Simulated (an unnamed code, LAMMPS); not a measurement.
# Liquid Zn38Se23S15 at 2640 K (76 atoms): cheaper and dearer calculations compared, part 2 of 3

One fixed geometry of liquid Zn38Se23S15 at 2640 K (76 atoms) is solved on a ladder of settings. A setting counts as converged where the r.m.s. difference of forces stays under 1 % of the r.m.s. force.

unnamed code; Kohn-Sham DFT, PBE, PAW (set soft_2), plane waves.

The cell: 38 Zn, 23 Se and 15 S. The starting topology of bonds comes from the classical model. Only the Γ point is sampled in the main run, in a cell whose shortest periodic width is 12 Å.

So far. Step 4 (K-mesh 2×2×2): Forces differ from the reference by 97 meV/Å r.m.s., 12 % of their size, far over a tolerance of 1 %; the energy by -4.5 meV/atom and the pressure by -0.17 GPa. It took 8.1 min and 11 cycles; the reference's time can't be set against it, since the two runs asked for unlike analyses. This is the tighter run, so the reference isn't converged in this setting (nor is this run shown to be).

**5. Cutoff 600 eV**

The basis is enlarged, to see how much basis error the reference still holds. It goes from 420 to 600 eV.

Input file input.yaml:

```yaml
crystal:
  lattice:
    - [11.9218, 0.0, 0.0]
    - [0.0, 11.9218, 0.0]
    - [0.0, 0.0, 11.9218]
  atoms:
    [... the 76 atom lines of step 3 ...]
kpoints:
  mp_grid: { grid: [1, 1, 1] }
hamiltonian:
  xc: pbe
scf:
  occupations: { method: fermi_dirac, width: 0.05 }
output:
  forces: true
  stress: true
  populations: true
  dos:
    method: { smearing: { sigma: 0.1 } }
    de: 0.1
    projected: { site_lists: { S: [S], Se: [Se], Zn: [Zn] } }
  eigenvalues: true
basis:
  ecutwfc: "600 eV"
```

Run with:

```bash
dft run input.yaml --threads 4 --pin off --max-ram 15872MiB --backend cpu --events-out ev --progress --plain --runs-dir out
```

Numbers of over 12 decimals in the logs are rounded to 6 here.

Output:

```text
[...]
Crystal: 76 atoms, lattice volume = 1694.437 Å³
Basis set: ecut = 600 eV, 56619 PW (Γ), exchange–correlation on 192×192×192 points (8 copies of the dense FFT grid, shifted against one another)
Bands: 549, of which v1, the nominal top of the filled ones, is band 457 counted from 1 (456 counted from 0)
Symmetry: 1 space group operations
[...]
k-points: 1
[...]
SCF iter   1: F=—  HF=-265443.185072 eV  |F-HF|=—  |Δ(HF+E_count)|=         —  Δρ=4.02e-3  dr2=8.15e-1  ethr=1.77e-3  ⟨swp⟩=6.0  Hψ=2214  notcnv=0  defer=23
[...]
SCF iter  11: F=—  HF=-265443.076116 eV  |F-HF|=—  |Δ(HF+E_count)|=   1.17e-7  Δρ=3.39e-6  dr2=3.34e-7  ethr=1.32e-10  ⟨swp⟩=2.0  Hψ=787  notcnv=0  defer=64
SCF iter  12: F=-265443.076115 eV  HF=-265443.076115 eV  |F-HF|=4.94e-8  |Δ(HF+E_count)|=   2.49e-8  Δρ=1.39e-6  dr2=6.88e-8  ethr=1.09e-11  ⟨swp⟩=10.0  Hψ=2614  notcnv=0
SCF 1 converged in 12 iterations: F = -265443.076115 eV  dr2 = 6.88e-8
[...]
SCF converged after 12 iterations
Free energy (F): -265443.076115 eV
[...]
Internal energy: -265442.781020 eV  (E = F + TS)
E sigma→0 (E₀):  -265442.928568 eV
Entropy (-TS):   -0.295096 eV (-3.883 meV/atom)
Fermi energy:    6.943852 eV
[...]
Σ components = -265443.076115   (vs F -265443.076115, Δ=0.00e0)
--- Forces (eV/Å), atoms counted from 1 ---
  atom   1  Zn    -0.09690316     0.38401911     0.12451088
  atom   2  Zn    -1.64256263    -2.25964915    -0.49634307
  atom   3  Zn     0.23822630     0.18052004     0.11065597
  atom   4  Zn     0.62736947     0.67518239    -1.31416918
[...]
atom  76  S     -0.43385365    -1.71974531    -0.22754343
  max |Σ_I F_I| component: 3.65e-5 eV/Å
--- Stress (GPa, compression-positive) ---
       -0.919093       1.705628       0.437282
        1.705628      -1.488997      -0.593778
        0.437282      -0.593778      -0.913309
  P = ⅓ Tr σ = -1.1071 GPa (-11.071 kbar)
--- Band table (eV) ---
[...]
--- Löwdin populations: 76 sites ---
  site symbol       q [e]
     0     Zn     11.2122
     1     Zn     10.9054
     2     Zn     11.0300
[...]
75      S      6.9513
  spilling = 0.009719 (of n_electrons = 914.000000)
```

Wall time 76 s (4 threads of Arm Neoverse V1, shared host); peak memory 4.1 GiB.

Forces differ from the reference by 0.44 meV/Å r.m.s., 0.054 % of their size, well within a tolerance of 1 %; the energy by -1.3 meV/atom. It took 76 s and 12 cycles; the reference's time can't be set against it, since the two runs asked for unlike analyses.

**6. Spin polarised**

Spin is switched on, but no starting moments are typed.

input.yaml, the sections that differ from step 5:

```yaml
scf:
  occupations: { method: fermi_dirac, width: 0.05 }
  lower_state_search: "off"
output:
  forces: true
  stress: true
  populations: true
  dos:
    method: { smearing: { sigma: 0.08 } }
    de: 0.1
    projected: { site_lists: { S: [S], Se: [Se], Zn: [Zn] } }
  eigenvalues: true
magnetization:
  spin_polarized: true
# crystal, kpoints, hamiltonian: as in step 5
# basis: removed
```

Output:

```text
[...]
Crystal: 76 atoms, lattice volume = 1694.437 Å³
Basis set: ecut = 420 eV, 33059 PW (Γ), exchange–correlation on 160×160×160 points (8 copies of the dense FFT grid, shifted against one another)
Bands: 549, of which v1, the nominal top of the filled ones, is band 457 counted from 1 (456 counted from 0)
Symmetry: 1 space group operations
[...]
k-points: 1
[...]
SCF iter   1: F=—  HF=-265481.521267 eV  |F-HF|=—  |Δ(HF+E_count)|=         —  Δρ=3.26e-2 (↑3.26e-2 ↓3.26e-2)  dr2=2.63e2  dr2_m=0.00e0  M=0.000 μB ∫|m|=0.000 μB  β_m=0.30  ethr=3.10e-3  ⟨swp⟩=6.0  Hψ=2208  notcnv=0  defer=3
[...]
spin=Collinear: Kerker preconditioning applied to the charge; magnetization (m = ρ↑ − ρ↓) channel mixes plain (no charge-response kernel on spin).
SCF iter   2: F=—  HF=-265460.119590 eV  |F-HF|=—  |Δ(HF+E_count)|=    2.14e1  Δρ=1.89e-2 (↑1.89e-2 ↓1.89e-2)  dr2=1.17e2  dr2_m=0.00e0  M=0.000 μB ∫|m|=0.000 μB  β_m=0.48  ethr=3.10e-3  ⟨swp⟩=2.0  Hψ=967  notcnv=0  defer=61
SCF iter   3: F=—  HF=-265445.647104 eV  |F-HF|=—  |Δ(HF+E_count)|=    1.45e1  Δρ=7.72e-3 (↑7.72e-3 ↓7.72e-3)  dr2=1.68e1  dr2_m=0.00e0  M=0.000 μB ∫|m|=0.000 μB  β_m=0.50  ethr=3.10e-3  ⟨swp⟩=3.0  Hψ=639  notcnv=0  defer=61
[...]
SCF iter  23: F=—  HF=-265442.975517 eV  |F-HF|=—  |Δ(HF+E_count)|=   6.27e-8  Δρ=6.61e-7 (↑6.61e-7 ↓6.61e-7)  dr2=1.13e-7  dr2_m=0.00e0  M=0.000 μB ∫|m|=0.000 μB  β_m=0.72  ethr=7.52e-11  ⟨swp⟩=2.0  Hψ=908  notcnv=0  defer=64
SCF iter  24: F=-265442.975517 eV  HF=-265442.975517 eV  |F-HF|=4.34e-8  |Δ(HF+E_count)|=   9.49e-9  Δρ=4.32e-7 (↑4.32e-7 ↓4.32e-7)  dr2=6.18e-8  dr2_m=0.00e0  M=0.000 μB ∫|m|=0.000 μB  ethr=1.09e-11  ⟨swp⟩=11.0  Hψ=2442  notcnv=0
SCF 1 converged in 24 iterations: F = -265442.975517 eV  dr2 = 6.18e-8
[...]
SCF converged after 24 iterations
Magnetization: 0.0000 μB (457.0000 up, 457.0000 down)
Absolute magnetization: 0.0000 μB (∫|ρ↑−ρ↓|)
[...]
Per-site moments (μB) at R_I (Å): [(0.0, 1.025223), (0.0, 0.906058), (0.0, 1.008991), (0.0, 0.952306), (0.0, 1.131407), (0.0, 0.992756), (0.0, 0.996881), (0.0, 1.012535), [...]
Free energy (F): -265442.975517 eV
[...]
Internal energy: -265442.680426 eV  (E = F + TS)
E sigma→0 (E₀):  -265442.827972 eV
Entropy (-TS):   -0.295091 eV (-3.883 meV/atom)
Fermi energy:    6.944596 eV
[...]
Σ components = -265442.975517   (vs F -265442.975517, Δ=0.00e0)
--- Forces (eV/Å), atoms counted from 1 ---
  atom   1  Zn    -0.09732260     0.38484419     0.12482630
  atom   2  Zn    -1.64264961    -2.25984543    -0.49599551
  atom   3  Zn     0.23797612     0.18046878     0.10982627
  atom   4  Zn     0.62792353     0.67567942    -1.31616618
[...]
atom  76  S     -0.43443417    -1.71947032    -0.22803610
  max |Σ_I F_I| component: 3.21e-5 eV/Å
--- Stress (GPa, compression-positive) ---
       -0.911095       1.705034       0.436645
        1.705034      -1.481555      -0.593706
        0.436645      -0.593706      -0.905196
  P = ⅓ Tr σ = -1.0993 GPa (-10.993 kbar)
--- Band table (eV) ---
[...]
--- Löwdin populations: 76 sites ---
  site symbol       q [e]    m [muB]
     0     Zn     11.2123     0.0000
     1     Zn     10.9055     0.0000
     2     Zn     11.0301     0.0000
[...]
75      S      6.9512     0.0000
  spilling = 0.009718 (of n_electrons = 914.000000)
```

Wall time 1.9 min (4 threads); peak memory 4.2 GiB.

The program notes that spin was on with no starting moments.

Keys that differ from the reference: magnetization.spin_polarized = true and scf.lower_state_search = "off".

Forces differ from the reference by 0.018 meV/Å r.m.s., 0.0023 % of their size. It took 1.9 min and 24 cycles; the reference's time can't be set against it, since the two runs asked for unlike analyses. The run ended on the unpolarised solution; from a start without moments that doesn't show that none is preferred.

Read from the output:

```
free energy                             : -265442.9755 eV
free energy per atom                    : -3492.6707 eV/atom
SCF cycles                              : 24
pressure                                : -1.099 GPa
r.m.s. force component                  : 0.8198 eV/Å
longest force                           : 4.608 eV/Å
Fermi energy                            : 6.945 eV
levels partly filled by over 2 per cent : 14
spilling of the projection              : 0.009718
```

Length of the force by element:

| element | coordination | atoms | mean length of the force (eV/Å) | spread | least | most |
| --- | --- | --- | --- | --- | --- | --- |
| S | all | 15 | 1.29 | 0.452 | 0.518 | 1.91 |
| Se | all | 23 | 1.22 | 0.891 | 0.435 | 4.55 |
| Zn | all | 38 | 1.09 | 0.852 | 0.102 | 4.61 |

States in the cell by windows of 1 eV, zero at the Fermi level; the larger projections on atomic orbitals stand beside the total:

| from (eV) | to (eV) | total up | total down | Zn d | Se p | S p | Zn s | Se s |
| --- | --- | --- | --- | --- | --- | --- | --- | --- |
| -18 | -15 | 0.0 | 0.0 | 0.0 | 0.0 | 0.0 | 0.0 | 0.0 |
| -15 | -14 | 2.1 | 2.1 | 0.1 | 0.0 | 0.0 | 0.6 | 2.6 |
| -14 | -13 | 14.9 | 14.9 | 0.6 | 0.4 | 0.2 | 2.9 | 12.5 |
| -13 | -12 | 15.6 | 15.6 | 0.8 | 0.5 | 0.2 | 1.3 | 18.7 |
| -12 | -11 | 5.4 | 5.4 | 0.2 | 0.2 | 0.1 | 0.3 | 7.4 |
| -11 | -9 | 0.0 | 0.0 | 0.0 | 0.0 | 0.0 | 0.0 | 0.0 |
| -9 | -8 | 2.8 | 2.8 | 5.0 | 0.4 | 0.0 | 0.2 | 0.0 |
| -8 | -7 | 126.0 | 126.0 | 239.5 | 3.8 | 5.1 | 2.3 | 0.5 |
| -7 | -6 | 63.2 | 63.2 | 120.4 | 1.7 | 1.7 | 1.6 | 0.5 |
| -6 | -5 | 16.2 | 16.2 | 4.9 | 8.2 | 8.3 | 9.4 | 0.7 |
| -5 | -4 | 16.6 | 16.6 | 2.3 | 12.4 | 10.2 | 6.7 | 0.6 |
| -4 | -3 | 19.6 | 19.6 | 1.9 | 17.5 | 14.5 | 3.0 | 0.5 |
| -3 | -2 | 24.0 | 24.0 | 1.8 | 23.3 | 17.3 | 2.8 | 0.5 |
| -2 | -1 | 20.0 | 20.0 | 1.0 | 22.7 | 11.2 | 2.7 | 0.4 |
| -1 | 0 | 15.1 | 15.1 | 0.4 | 17.4 | 5.7 | 4.1 | 0.3 |
| 0 | 1 | 14.0 | 14.0 | 0.3 | 11.9 | 4.1 | 7.7 | 0.2 |
| 1 | 2 | 13.9 | 13.9 | 0.2 | 6.4 | 3.5 | 11.1 | 0.2 |
| 2 | 3 | 12.7 | 12.7 | 0.1 | 3.5 | 2.5 | 8.2 | 0.2 |
| 3 | 4 | 14.5 | 14.5 | 0.1 | 1.9 | 1.3 | 3.4 | 0.1 |
| 4 | 5 | 17.3 | 17.3 | 0.0 | 1.4 | 0.9 | 2.3 | 0.1 |

The curve was stored every 0.100 eV, coarse against its broadening of 0.08 eV, so these counts are rough.

The stored curve holds about 683 of the 914 electrons; the rest, give or take the few that broadening carries across the Fermi level, lie in deeper levels below its range.

The levels nearest the highest filled one (over half full), pooled over k-points and spins:

| level less the highest filled one (eV) | occupation |
| --- | --- |
| -0.109 | 0.945 |
| -0.109 | 0.945 |
| -0.0432 | 0.821 |
| -0.0432 | 0.821 |
| 0 | 0.659 |
| 0 | 0.659 |
| 0.0827 | 0.27 |
| 0.0827 | 0.27 |
| 0.119 | 0.151 |
| 0.119 | 0.151 |
| 0.147 | 0.092 |
| 0.147 | 0.092 |

**7. Support functions low**

With localised support functions most steps grow linearly with size, though the diagonalisation grows faster unless the density matrix is cut; this run measures error and cost at this size.

This step: Kohn-Sham DFT, PBE, PAW (set soft_2), localised support functions (low) (unnamed code).

input.yaml, the sections that differ from step 6:

```yaml
scf:
  occupations: { method: fermi_dirac, width: 0.05 }
  eigensolver: { kind: { support_functions: { accuracy: low } } }
  max_iter: 150
output:
  forces: true
  stress: true
  populations: true
  dos:
    method: { smearing: { sigma: 0.1 } }
    de: 0.1
    projected: { site_lists: { S: [S], Se: [Se], Zn: [Zn] } }
# crystal, kpoints, hamiltonian: as in step 6
# magnetization: removed
```

Output:

```text
Warning: scf.eigensolver.kind.support_functions: disabling space-group detection — the functions' gradient is summed over unrotated k-points, so no spatial operation reduces the k-mesh or symmetrises the density; time reversal is kept, so that k and −k are solved as one point where they differ and the mesh holds both, and exact exchange and, on two spinor components, a DFT+U term hold to it where the run has them: [...]
settings of this run that can trade accuracy for cost: scf.eigensolver.kind.support_functions; scf.eigensolver.kind.support_functions.accuracy: low [...]
[...]
Crystal: 76 atoms, lattice volume = 1694.437 Å³
Basis set: ecut = 420 eV, 33059 PW (Γ), exchange–correlation on 160×160×160 points (8 copies of the dense FFT grid, shifted against one another)
Bands: 549, of which v1, the nominal top of the filled ones, is band 457 counted from 1 (456 counted from 0)
Symmetry: 1 space group operations
k-points: 1
[...]
SCF iter   1: F=—  HF=-265406.604254 eV  |F-HF|=—  |Δ(HF+E_count)|=         —  Δρ=6.40e-2  dr2=1.47e2  ethr=1.00e-1
[...]
SCF iter  16: F=—  HF=-265443.027876 eV  |F-HF|=—  |Δ(HF+E_count)|=   4.47e-3  Δρ=4.31e-5  dr2=3.99e-5  ethr=7.91e-9  κ⁻¹=3.4e-4(r=7)
SCF iter  17: F=-265443.031597 eV  HF=-265443.031609 eV  |F-HF|=1.21e-5  |Δ(HF+E_count)|=   3.73e-3  Δρ=2.23e-5  dr2=1.14e-5  ethr=4.37e-9
SCF 1 converged in 17 iterations: F = -265443.091224 eV  dr2 = 1.14e-5
[...]
output.dos: on the support functions the solved levels are converged up to 4.227 eV from the Fermi level, so that the curves end at 3.619 eV, below the run's highest bands: a larger scf.n_extra_bands or scf.max_iter (beside forces or a stress its default or more) can extend them
SCF converged after 17 iterations
Stability not checked: this state was not tested for a lower state beside it, because the mixer in use, unlike msr1, does not test its closes by its own steps (another_mixer; see scf.mixing.algorithm and scf.lower_state_search)
Free energy (F): -265443.091224 eV
[...]
Internal energy: -265442.797238 eV  (E = F + TS)
E sigma→0 (E₀):  -265442.944231 eV
Entropy (-TS):   -0.293986 eV (-3.868 meV/atom)
Fermi energy:    6.944342 eV
[...]
Σ components = -265443.091224   (vs F -265443.091224, Δ=0.00e0)
--- Forces (eV/Å), atoms counted from 1 ---
  atom   1  Zn    -0.09756730     0.38371342     0.12423248
  atom   2  Zn    -1.64269729    -2.26012455    -0.49715911
  atom   3  Zn     0.23741480     0.18077696     0.11095275
  atom   4  Zn     0.62684074     0.67573661    -1.31371365
[...]
atom  76  S     -0.43307029    -1.71894999    -0.22756687
  max |Σ_I F_I| component: 8.03e-3 eV/Å
--- Stress (GPa, compression-positive) ---
       -0.906072       1.705960       0.437433
        1.705960      -1.475493      -0.593829
        0.437434      -0.593830      -0.901430
  P = ⅓ Tr σ = -1.0943 GPa (-10.943 kbar)
--- Band table (eV) ---
[...]
guard bands above this table: 34 of the run's 549 bands (output.publish_guard_bands: true publishes all)
--- Löwdin populations: 76 sites ---
  site symbol       q [e]
     0     Zn     11.2123
     1     Zn     10.9054
     2     Zn     11.0300
[...]
75      S      6.9513
  spilling = 0.009717 (of n_electrons = 914.000000)
[...]
```

Elapsed: 4 min, on 4 threads; peak memory 3.1 GiB; 16 min of CPU time.

The program notes that the band table was not solved further than the SCF left it and it switched symmetry off.

Keys that differ from the reference: support_functions.accuracy = "low" and scf.max_iter = 150.

Forces differ from the reference by 0.81 meV/Å r.m.s., 0.098 % of their size, well within a tolerance of 1 %; the energy by -1.5 meV/atom. It took 4 min and 17 cycles; the reference's time can't be set against it, since the two runs asked for unlike analyses.

**8. Own harder PAW set (660 eV)**

The potentials are swapped, which tests an error that a higher cutoff doesn't remove. The valence count goes from 914 to 1218 electrons, so the frozen core changes too. Besides, the cutoff goes from 420 to 660 eV.

This step: Kohn-Sham DFT, PBE, PAW (dft set), plane waves (unnamed code).

input.yaml, the sections that differ from step 7:

```yaml
hamiltonian:
  xc: pbe
  pseudopotentials: { kind: paw, source: dft }
scf:
  occupations: { method: fermi_dirac, width: 0.05 }
output:
  forces: true
  stress: true
  populations: true
  dos:
    method: { smearing: { sigma: 0.1 } }
    de: 0.1
    projected: { site_lists: { S: [S], Se: [Se], Zn: [Zn] } }
  eigenvalues: true
# crystal, kpoints: as in step 7
```

Output:

```text
[...]
Crystal: 76 atoms, lattice volume = 1694.437 Å³
Basis set: ecut = 660 eV, 65117 PW (Γ), exchange–correlation on 240×240×240 points (8 copies of the dense FFT grid, shifted against one another)
Bands: 731, of which v1, the nominal top of the filled ones, is band 609 counted from 1 (608 counted from 0)
Symmetry: 1 space group operations
[...]
k-points: 1
[...]
SCF iter   1: F=—  HF=-423765.074452 eV  |F-HF|=—  |Δ(HF+E_count)|=         —  Δρ=1.03e-1  dr2=5.55e2  ethr=3.10e-3  ⟨swp⟩=6.0  Hψ=2622  notcnv=0  defer=78
[...]
SCF iter  16: F=—  HF=-423679.501119 eV  |F-HF|=—  |Δ(HF+E_count)|=   9.21e-8  Δρ=2.91e-6  dr2=2.48e-7  ethr=5.77e-11  ⟨swp⟩=2.0  Hψ=1240  notcnv=0  defer=94
SCF iter  17: F=-423679.501119 eV  HF=-423679.501119 eV  |F-HF|=5.41e-8  |Δ(HF+E_count)|=   2.71e-8  Δρ=1.66e-6  dr2=6.77e-8  ethr=8.21e-12  ⟨swp⟩=12.0  Hψ=3879  notcnv=0
SCF 1 converged in 17 iterations: F = -423679.501119 eV  dr2 = 6.77e-8
[...]
SCF converged after 17 iterations
Free energy (F): -423679.501119 eV
[...]
Internal energy: -423679.206180 eV  (E = F + TS)
E sigma→0 (E₀):  -423679.353650 eV
Entropy (-TS):   -0.294939 eV (-3.881 meV/atom)
Fermi energy:    8.177865 eV
[...]
Σ components = -423679.501119   (vs F -423679.501119, Δ=0.00e0)
--- Forces (eV/Å), atoms counted from 1 ---
  atom   1  Zn    -0.09695713     0.38502833     0.12357621
  atom   2  Zn    -1.64278724    -2.25813542    -0.49486150
  atom   3  Zn     0.23765125     0.17950404     0.10943780
  atom   4  Zn     0.62851124     0.67627281    -1.31500245
[...]
atom  76  S     -0.43515573    -1.71828552    -0.22868114
  max |Σ_I F_I| component: 1.55e-4 eV/Å
--- Stress (GPa, compression-positive) ---
       -0.899426       1.703773       0.436998
        1.703773      -1.471513      -0.594287
        0.436998      -0.594287      -0.894492
  P = ⅓ Tr σ = -1.0885 GPa (-10.885 kbar)
--- Band table (eV) ---
[...]
--- Löwdin populations: 76 sites ---
  site symbol       q [e]
     0     Zn     19.2132
     1     Zn     18.9128
     2     Zn     19.0345
[...]
75      S      6.9391
  spilling = 0.007458 (of n_electrons = 1218.000000)
```

Wall time 3 min (4 threads); peak memory 6.1 GiB.

Keys that differ from the reference: hamiltonian.pseudopotentials.kind = "paw" and hamiltonian.pseudopotentials.source = "dft".

Forces differ from the reference by 1.0 meV/Å r.m.s., 0.12 % of their size. It took 3 min and 17 cycles; the reference's time can't be set against it, since the two runs asked for unlike analyses.

**9. Support functions high**

The cell is solved in localised support functions.

This step: Kohn-Sham DFT, PBE, PAW (set soft_2), localised support functions (high) (unnamed code).

input.yaml, the sections that differ from step 8:

```yaml
hamiltonian:
  xc: pbe
scf:
  occupations: { method: fermi_dirac, width: 0.05 }
  eigensolver: { kind: { support_functions: { accuracy: high } } }
  max_iter: 150
output:
  forces: true
  stress: true
  populations: true
  dos:
    method: { smearing: { sigma: 0.15 } }
    de: 0.1
    projected: { site_lists: { S: [S], Se: [Se], Zn: [Zn] } }
# crystal, kpoints: as in step 8
```

Output:

```text
[...]
Crystal: 76 atoms, lattice volume = 1694.437 Å³
Basis set: ecut = 420 eV, 33059 PW (Γ), exchange–correlation on 180×180×180 points (8 copies of the dense FFT grid, shifted against one another)
Bands: 549, of which v1, the nominal top of the filled ones, is band 457 counted from 1 (456 counted from 0)
Symmetry: 1 space group operations
k-points: 1
[...]
SCF iter   1: F=—  HF=-265405.508585 eV  |F-HF|=—  |Δ(HF+E_count)|=         —  Δρ=6.43e-2  dr2=1.48e2  ethr=1.00e-1
[...]
SCF iter  31: F=—  HF=-265443.078848 eV  |F-HF|=—  |Δ(HF+E_count)|=   1.03e-4  Δρ=5.26e-7  dr2=1.10e-8  ethr=6.07e-12  κ⁻¹=1.5e-2(r=3)
SCF iter  32: F=-265443.078942 eV  HF=-265443.078942 eV  |F-HF|=3.62e-8  |Δ(HF+E_count)|=   9.40e-5  Δρ=1.05e-6  dr2=1.74e-8  ethr=1.20e-12
SCF 1 converged in 32 iterations: F = -265443.083549 eV  dr2 = 1.74e-8
[...]
SCF converged after 32 iterations
[...]
Free energy (F): -265443.083549 eV
[...]
Internal energy: -265442.788496 eV  (E = F + TS)
E sigma→0 (E₀):  -265442.936023 eV
Entropy (-TS):   -0.295053 eV (-3.882 meV/atom)
Fermi energy:    6.943859 eV
[...]
Σ components = -265443.083549   (vs F -265443.083549, Δ=0.00e0)
--- Forces (eV/Å), atoms counted from 1 ---
  atom   1  Zn    -0.09683971     0.38391659     0.12445150
  atom   2  Zn    -1.64237250    -2.25938153    -0.49627540
  atom   3  Zn     0.23818778     0.18048274     0.11061745
  atom   4  Zn     0.62733325     0.67516336    -1.31412674
[...]
atom  76  S     -0.43377950    -1.71960267    -0.22751455
  max |Σ_I F_I| component: 1.79e-4 eV/Å
--- Stress (GPa, compression-positive) ---
       -0.919941       1.705598       0.437340
        1.705598      -1.489884      -0.593773
        0.437340      -0.593773      -0.914169
  P = ⅓ Tr σ = -1.1080 GPa (-11.080 kbar)
--- Band table (eV) ---
[...]
--- Löwdin populations: 76 sites ---
  site symbol       q [e]
     0     Zn     11.2122
     1     Zn     10.9054
     2     Zn     11.0300
[...]
75      S      6.9513
  spilling = 0.009719 (of n_electrons = 914.000000)
[...]
```

It took 25 min on 4 threads; peak memory 8.2 GiB; 1.6 h of CPU time.

Keys that differ from the reference: support_functions.accuracy = "high" and scf.max_iter = 150.

Forces differ from the reference by 0.47 meV/Å r.m.s., 0.058 % of their size, well within a tolerance of 1 %; the energy by -1.4 meV/atom. It took 25 min and 32 cycles; the reference's time can't be set against it, since the two runs asked for unlike analyses.

[end of part 2 of 3]

[Logs are printed without paths, hosts, clocks, repeated set-up lines and the standing remarks that a program may print on its own settings, such as how far it seeks lower states.]

[Hosts, paths, dates, database ids (printed as entryN), source tags and the programs' standing remarks are cut or masked in the printed files.]
